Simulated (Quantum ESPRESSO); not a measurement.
# Fixed-spin-moment curve of MnAs

Aim: the energy of MnAs as a function of the total spin moment of its primitive cell.

Method: PBE; plane waves with GBRV 1.5 PBE potentials, no spin-orbit coupling, in Quantum ESPRESSO 7.5.

**1. The starting structure**

It takes space group P6_3/mmc (No. 194, hexagonal). Conventional cell: a = 3.720 Å, b = 3.720 Å, c = 5.700 Å, α = 90.00°, β = 90.00°, γ = 120.00°. Nearest to Mn lie 6 As at 2.58 Å and 2 Mn at 2.85 Å. As has 6 Mn at 2.58 Å nearest. Farther neighbours are not listed.

The lattice constants were typed from memory of published values and not checked against a source.

**2. The free run**

The input, pw.in:

```
&CONTROL
  calculation = 'scf'
  prefix = 'pwscf'
  outdir = './tmp'
  pseudo_dir = './pseudo'
  disk_io = 'nowf'
/
&SYSTEM
  ibrav = 0
  celldm(1) = 8
  nat = 4
  ntyp = 2
  ecutwfc = 40
  ecutrho = 280
  nbnd = 32
  occupations = 'smearing'
  smearing = 'fd'
  degauss = 0.00367493
  nspin = 2
  starting_magnetization(1) = 0.2333
  starting_magnetization(2) = 0
/
&ELECTRONS
  conv_thr = 8d-09
  electron_maxstep = 150
  mixing_beta = 0.3
/
ATOMIC_SPECIES
Mn     54.9380 mn_pbe_v1.5.uspp.F.UPF
As     74.9216 as_pbe_v1.uspp.F.UPF
CELL_PARAMETERS alat
   0.8787226479510    0.0000000000000    0.0000000000000
  -0.4393613239755    0.7609962536233    0.0000000000000
   0.0000000000000    0.0000000000000    1.3464298637959
ATOMIC_POSITIONS crystal
Mn      0.0000000000    0.0000000000    0.0000000000
Mn      0.0000000000    0.0000000000    0.5000000000
As      0.3333333300    0.6666666700    0.2500000000
As      0.6666666700    0.3333333300    0.7500000000
K_POINTS automatic
10 10 6 0 0 0
```

Launch:

```
> OMP_NUM_THREADS=1 mpirun -n 4 pw.x -nk 4 -in pw.in > pw.out
```

The log of the run:

```text
Program PWSCF v.7.5 starts

     Message from routine setup:
     using ibrav=0 with symmetry is DISCOURAGED, use correct ibrav instead

     K-points division:     npool     =       4
     Subspace diagonalization in iterative solution of the eigenvalue problem:

     G-vector sticks info
     --------------------
     sticks:   dense  smooth     PW     G-vecs:    dense   smooth      PW
     Sum         955     547    163                36495    15781    2621

     Using Slab Decomposition

     bravais-lattice index     =            0
     lattice parameter (alat)  =       8.0000  a.u.
     unit-cell volume          =     460.9863 (a.u.)^3
     number of atoms/cell      =            4
     number of atomic types    =            2
     number of electrons       =        40.00
     number of Kohn-Sham states=           32
     kinetic-energy cutoff     =      40.0000  Ry
     charge density cutoff     =     280.0000  Ry
     scf convergence threshold =      8.0E-09
     mixing beta               =       0.3000
     number of iterations used =            8  plain     mixing
     Exchange-correlation= SLA  PW   PBE  PBE
                           (   1   4   3   4   0   0   0)

     celldm(1)=   8.000000  celldm(2)=   0.000000  celldm(3)=   0.000000
     celldm(4)=   0.000000  celldm(5)=   0.000000  celldm(6)=   0.000000

     crystal axes: (cart. coord. in units of alat)
               a(1) = (   0.878723   0.000000   0.000000 )
               a(2) = (  -0.439361   0.760996   0.000000 )
               a(3) = (   0.000000   0.000000   1.346430 )

     reciprocal axes: (cart. coord. in units 2 pi/alat)
               b(1) = (  1.138016  0.657033 -0.000000 )
               b(2) = (  0.000000  1.314067  0.000000 )
               b(3) = (  0.000000 -0.000000  0.742705 )

     PseudoPot. # 1 for Mn read from file:
     mn_pbe_v1.5.uspp.F.UPF
     Pseudo is Ultrasoft + core correction, Zval = 15.0
     Generated by new atomic code, or converted to UPF format
     Using radial grid of  859 points,  6 beta functions with:
                l(1) =   0
                l(2) =   0
                l(3) =   1
                l(4) =   1
                l(5) =   2
                l(6) =   2
     Q(r) pseudized with  8 coefficients,  rinner =    0.950   0.950   0.950
                                                       0.950   0.950

     PseudoPot. # 2 for As read from file:
     as_pbe_v1.uspp.F.UPF
     Pseudo is Ultrasoft + core correction, Zval =  5.0
     Generated by new atomic code, or converted to UPF format
     Using radial grid of  875 points,  6 beta functions with:
                l(1) =   0
                l(2) =   0
                l(3) =   1
                l(4) =   1
                l(5) =   2
                l(6) =   2
     Q(r) pseudized with  8 coefficients,  rinner =    1.300   1.300   1.300
                                                       1.300   1.300

     atomic species   valence    mass     pseudopotential
     Mn               15.00    54.93800     Mn( 1.00)
     As                5.00    74.92160     As( 1.00)

     Starting magnetic structure
     atomic species   magnetization
     Mn              0.233
     As              0.000

     24 Sym. Ops., with inversion, found (12 have fractional translation)

   Cartesian axes

     site n.     atom                  positions (alat units)
         1        Mn     tau(   1) = (   0.0000000   0.0000000   0.0000000  )
         2        Mn     tau(   2) = (   0.0000000   0.0000000   0.6732149  )
         3        As     tau(   3) = (  -0.0000000   0.5073308   0.3366075  )
         4        As     tau(   4) = (   0.4393613   0.2536654   1.0098224  )

     number of k points=    56  Fermi-Dirac smearing, width (Ry)=  0.0037
                       cart. coord. in units 2pi/alat
        k(    1) = (   0.0000000   0.0000000   0.0000000), wk =   0.0016667
        k(    2) = (   0.0000000   0.0000000   0.1237841), wk =   0.0033333
        k(    3) = (   0.0000000   0.0000000   0.2475683), wk =   0.0033333
        k(    4) = (   0.0000000   0.0000000  -0.3713524), wk =   0.0016667
        k(    5) = (   0.0000000   0.1314067   0.0000000), wk =   0.0100000
        [... 51 further k-points ...]

     Dense  grid:    36495 G-vectors     FFT dimensions: (  40,  40,  60)

     Smooth grid:    15781 G-vectors     FFT dimensions: (  30,  30,  48)

     Check: negative core charge=   -0.000025
     Generating pointlists ...
     new r_m :   0.2511 (alat units)  2.0092 (a.u.) for type    1
     new r_m :   0.2511 (alat units)  2.0092 (a.u.) for type    2

     Initial potential from superposition of free atoms

     starting charge      38.9993, renormalised to      40.0000
     Starting wfcs are   34 randomized atomic wfcs

     Self-consistent Calculation

     iteration #  1     ecut=    40.00 Ry     beta= 0.30
     Davidson diagonalization with overlap
     ethr =  1.00E-02,  avg # of iterations =  4.3

     total energy              =    -502.18883013 Ry
     estimated scf accuracy    <       2.77544063 Ry

     total magnetization       =     5.98 Bohr mag/cell
     absolute magnetization    =     6.23 Bohr mag/cell

     iteration #  2     ecut=    40.00 Ry     beta= 0.30
     Davidson diagonalization with overlap
     ethr =  6.94E-03,  avg # of iterations =  2.1

     total energy              =    -502.69602829 Ry
     estimated scf accuracy    <       2.31992165 Ry

     total magnetization       =     5.01 Bohr mag/cell
     absolute magnetization    =     5.71 Bohr mag/cell

     iteration #  3     ecut=    40.00 Ry     beta= 0.30
     Davidson diagonalization with overlap
     ethr =  5.80E-03,  avg # of iterations =  1.2

     total energy              =    -503.01191788 Ry
     estimated scf accuracy    <       0.04340551 Ry

     total magnetization       =     6.24 Bohr mag/cell
     absolute magnetization    =     6.81 Bohr mag/cell

     [... further iterations left out ...]

     iteration # 10     ecut=    40.00 Ry     beta= 0.30
     Davidson diagonalization with overlap
     ethr =  2.96E-08,  avg # of iterations =  3.1

     negative rho (up, down):  0.000E+00 3.325E-05

     total energy              =    -503.02496261 Ry
     estimated scf accuracy    <       0.00000135 Ry

     total magnetization       =     6.40 Bohr mag/cell
     absolute magnetization    =     7.17 Bohr mag/cell

     iteration # 11     ecut=    40.00 Ry     beta= 0.30
     Davidson diagonalization with overlap
     ethr =  3.37E-09,  avg # of iterations =  4.8

     negative rho (up, down):  0.000E+00 3.254E-05

     total energy              =    -503.02496404 Ry
     estimated scf accuracy    <       0.00000039 Ry

     total magnetization       =     6.40 Bohr mag/cell
     absolute magnetization    =     7.18 Bohr mag/cell

     iteration # 12     ecut=    40.00 Ry     beta= 0.30
     Davidson diagonalization with overlap
     ethr =  9.87E-10,  avg # of iterations =  2.2

     negative rho (up, down):  0.000E+00 3.259E-05

     total energy              =    -503.02496418 Ry
     estimated scf accuracy    <          8.8E-09 Ry

     total magnetization       =     6.40 Bohr mag/cell
     absolute magnetization    =     7.17 Bohr mag/cell

     iteration # 13     ecut=    40.00 Ry     beta= 0.30
     Davidson diagonalization with overlap
     ethr =  2.19E-11,  avg # of iterations =  4.7

     negative rho (up, down):  0.000E+00 3.244E-05

     Magnetic moment per site  (integrated on atomic sphere of radius R)
     atom   1 (R=0.251)  charge= 13.3588  magn=  3.2188
     atom   2 (R=0.251)  charge= 13.3588  magn=  3.2188
     atom   3 (R=0.251)  charge=  3.0105  magn= -0.1286
     atom   4 (R=0.251)  charge=  3.0105  magn= -0.1286

     End of self-consistent calculation

     Number of k-points >= 100: set verbosity='high' to print the bands.

     the Fermi energy is    11.1577 ev

!    total energy              =    -503.02496421 Ry
     estimated scf accuracy    <          1.7E-09 Ry
     smearing contrib. (-TS)   =      -0.00170704 Ry
     internal energy E=F+TS    =    -503.02325717 Ry

     The total energy is F=E-TS. E is the sum of the following terms:
     one-electron contribution =    -274.67706623 Ry
     hartree contribution      =     152.97592696 Ry
     xc contribution           =    -116.47648125 Ry
     ewald contribution        =    -264.84563665 Ry

     total magnetization       =     6.40 Bohr mag/cell
     absolute magnetization    =     7.17 Bohr mag/cell

     convergence has been achieved in  13 iterations

=------------------------------------------------------------------------------=
   JOB DONE.
=------------------------------------------------------------------------------=
```

Run time: 42 s. Hardware: 4 MPI ranks of Arm Neoverse V1, shared host; peak memory 0.48 GiB; 2.8 min of CPU time.

Spin moment in the atom's sphere by atom:

```
atom  spin moment in the atom's sphere (μB)
 Mn1                                   3.22
 Mn2                                   3.22
 As3                                  -0.13
 As4                                  -0.13
```

Numbers from this step:

```yaml
smearing_term_ts: 0.02323 eV
magnetization: 6.399 μB
absolute_magnetization: 7.175 μB
final_state: ferromagnetic
```

**3. Moment fixed at 0 μB**

The two spin channels are filled to separate Fermi energies, so that the total moment meets the target. Half of the up one less the down one is the slope dE/dM.

Edit pw.in of step 2 so:

```diff
@@ -14,3 +14,3 @@
   ecutrho = 280
-  nbnd = 32
+  nbnd = 33
   occupations = 'smearing'
@@ -19,4 +19,5 @@
   nspin = 2
-  starting_magnetization(1) = 0.2333
+  starting_magnetization(1) = 0.0117
   starting_magnetization(2) = 0
+  tot_magnetization = 0
 /
```

The log of the run:

```text
     [... lines left out ...]
Program PWSCF v.7.5 starts
     [... lines left out ...]
     number of atoms/cell      =            4
     [... lines left out ...]
     number of electrons       =        40.00 (up:  20.00, down:  20.00)
     number of Kohn-Sham states=           33
     kinetic-energy cutoff     =      40.0000  Ry
     charge density cutoff     =     280.0000  Ry
     scf convergence threshold =      8.0E-09
     [... lines left out ...]
     24 Sym. Ops., with inversion, found (12 have fractional translation)
     [... lines left out ...]
     number of k points=    56  Fermi-Dirac smearing, width (Ry)=  0.0037
     [... lines left out ...]
     iteration # 14     ecut=    40.00 Ry     beta= 0.30
     [... lines left out ...]
     Magnetic moment per site  (integrated on atomic sphere of radius R)
     atom   1 (R=0.251)  charge= 13.4074  magn=  0.0002
     atom   2 (R=0.251)  charge= 13.4074  magn=  0.0002
     atom   3 (R=0.251)  charge=  2.9400  magn= -0.0001
     atom   4 (R=0.251)  charge=  2.9400  magn= -0.0001
     [... lines left out ...]
     the spin up/dw Fermi energies are    10.6469   10.6466 ev
!    total energy              =    -502.90106371 Ry
     estimated scf accuracy    <          1.3E-09 Ry
     smearing contrib. (-TS)   =      -0.00672815 Ry
     [... lines left out ...]
     total magnetization       =    -0.00 Bohr mag/cell
     absolute magnetization    =     0.01 Bohr mag/cell
     convergence has been achieved in  14 iterations
```

Wall time 45 s (4 MPI ranks); peak memory 0.49 GiB; 3 min of CPU time.

Read from the output:

```
magnetization                                 : 0 μB
absolute magnetization                        : 0.008 μB
half the difference of the two Fermi energies : 0.1 meV
largest moment                                : 0 μB
```

**4. Moment fixed at 0.785 μB**

Edit pw.in of step 3 so:

```diff
@@ -19,5 +19,5 @@
   nspin = 2
-  starting_magnetization(1) = 0.0117
+  starting_magnetization(1) = 0.0262
   starting_magnetization(2) = 0
-  tot_magnetization = 0
+  tot_magnetization = 0.785
 /
```

The log of the run:

```text
     [... lines left out ...]
Program PWSCF v.7.5 starts
     [... lines left out ...]
     number of atoms/cell      =            4
     [... lines left out ...]
     number of electrons       =        40.00 (up:  20.39, down:  19.61)
     number of Kohn-Sham states=           33
     kinetic-energy cutoff     =      40.0000  Ry
     charge density cutoff     =     280.0000  Ry
     scf convergence threshold =      8.0E-09
     [... lines left out ...]
     24 Sym. Ops., with inversion, found (12 have fractional translation)
     [... lines left out ...]
     number of k points=    56  Fermi-Dirac smearing, width (Ry)=  0.0037
     [... lines left out ...]
     iteration # 20     ecut=    40.00 Ry     beta= 0.30
     [... lines left out ...]
     Magnetic moment per site  (integrated on atomic sphere of radius R)
     atom   1 (R=0.251)  charge= 13.4067  magn=  0.4519
     atom   2 (R=0.251)  charge= 13.4067  magn=  0.4519
     atom   3 (R=0.251)  charge=  2.9416  magn= -0.0433
     atom   4 (R=0.251)  charge=  2.9416  magn= -0.0433
     [... lines left out ...]
     the spin up/dw Fermi energies are    10.4972   10.8407 ev
!    total energy              =    -502.90623454 Ry
     estimated scf accuracy    <          4.4E-09 Ry
     smearing contrib. (-TS)   =      -0.00604135 Ry
     [... lines left out ...]
     total magnetization       =     0.79 Bohr mag/cell
     absolute magnetization    =     1.10 Bohr mag/cell
     convergence has been achieved in  20 iterations
```

The job ended after 62 s (4 MPI ranks; peak memory 0.49 GiB).

Spin moment in the atom's sphere by atom:

```
atom  spin moment in the atom's sphere (μB)
 Mn1                                  0.452
 Mn2                                  0.452
 As3                                 -0.043
 As4                                 -0.043
```

Read from the output:

* magnetization: 0.785 μB
* absolute magnetization: 1.103 μB
* half the difference of the two Fermi energies: -171.8 meV

**5. Moment fixed at 1.571 μB**

Edit pw.in of step 4 so:

```diff
@@ -14,3 +14,3 @@
   ecutrho = 280
-  nbnd = 33
+  nbnd = 34
   occupations = 'smearing'
@@ -19,5 +19,5 @@
   nspin = 2
-  starting_magnetization(1) = 0.0262
+  starting_magnetization(1) = 0.0524
   starting_magnetization(2) = 0
-  tot_magnetization = 0.785
+  tot_magnetization = 1.571
 /
```

The log of the run:

```text
     [... lines left out ...]
Program PWSCF v.7.5 starts
     [... lines left out ...]
     number of atoms/cell      =            4
     [... lines left out ...]
     number of electrons       =        40.00 (up:  20.79, down:  19.21)
     number of Kohn-Sham states=           34
     kinetic-energy cutoff     =      40.0000  Ry
     charge density cutoff     =     280.0000  Ry
     scf convergence threshold =      8.0E-09
     [... lines left out ...]
     24 Sym. Ops., with inversion, found (12 have fractional translation)
     [... lines left out ...]
     number of k points=    56  Fermi-Dirac smearing, width (Ry)=  0.0037
     [... lines left out ...]
     iteration # 15     ecut=    40.00 Ry     beta= 0.30
     [... lines left out ...]
     Magnetic moment per site  (integrated on atomic sphere of radius R)
     atom   1 (R=0.251)  charge= 13.4055  magn=  0.9028
     atom   2 (R=0.251)  charge= 13.4055  magn=  0.9028
     atom   3 (R=0.251)  charge=  2.9451  magn= -0.0873
     atom   4 (R=0.251)  charge=  2.9451  magn= -0.0873
     [... lines left out ...]
     the spin up/dw Fermi energies are    10.4298   11.0123 ev
!    total energy              =    -502.91993091 Ry
     estimated scf accuracy    <          6.3E-09 Ry
     smearing contrib. (-TS)   =      -0.00514910 Ry
     [... lines left out ...]
     total magnetization       =     1.57 Bohr mag/cell
     absolute magnetization    =     2.18 Bohr mag/cell
     convergence has been achieved in  15 iterations
```

It took 49 s on 4 MPI ranks; peak memory 0.49 GiB.

This step gave:

- magnetization: 1.571 μB
- absolute magnetization: 2.176 μB
- half the difference of the two Fermi energies: -291.2 meV
- largest moment: 0.9028 μB

**6. E(M)**

The runs not shown differ in the target, the start and the number of states alone. The point at 6.40 μB is the free run, entered with slope zero.

Energy over the lowest against total spin moment:

```
total spin moment (μB a cell)  energy over the lowest (meV a cell)
                         0.00                                 1686
                         0.79                                 1615
                         1.57                                 1429
                         2.36                                 1171
                         3.14                                  878
                         3.93                                  583
                         4.71                                  308
                         5.50                                 93.7
                         6.28                                 1.56
                         6.40                                    0
                         7.07                                 74.5
                         7.85                                  407
                         8.64                                 1109
```

Table of dE/dM by total spin moment:

```
total spin moment (μB a cell)  dE/dM (meV/μB)
                         0.00           0.146
                         0.79            -172
                         1.57            -291
                         2.36            -360
                         3.14            -379
                         3.93            -365
                         4.71            -329
                         5.50            -198
                         6.28           -26.8
                         6.40               0
                         7.07             250
                         7.85             596
                         8.64            1140
```

Largest site moment against total spin moment:

```
total spin moment (μB a cell)  largest site moment (μB)
                         0.00                    2.3e-4
                         0.79                     0.452
                         1.57                     0.903
                         2.36                      1.33
                         3.14                      1.75
                         3.93                      2.15
                         4.71                      2.52
                         5.50                      2.88
                         6.28                      3.18
                         6.40                      3.22
                         7.07                      3.44
                         7.85                      3.67
                         8.64                      3.85
```

**7. Results**

- moment of the free run: 6.40 μB a cell
- energy at zero total moment: 1686 meV a cell over the lowest
- ΔE/ΔM² from the lowest point to 7.07 and to 5.50 μB: 166 and 115 meV/μB²

What this shows: At zero total moment the site moments vanish, so the 1686 meV a cell is the energy of forming them. The points show one minimum alone. All runs start parallel; opposed orders may lie lower.

[Logs and program files are shortened in this print: banners, set-up blocks, solver, clock and traceback lines can be left out without a mark of their own.]

[Logs are printed without paths, hosts, clocks, repeated set-up lines and the standing remarks that a program may print on its own settings, such as how far it seeks lower states.]

[Hosts, paths, dates, database ids (printed as entryN), source tags and the programs' standing remarks are cut or masked in the printed files.]

[Where a cell is said to come from a database of computed structures, the database is the Materials Project.]
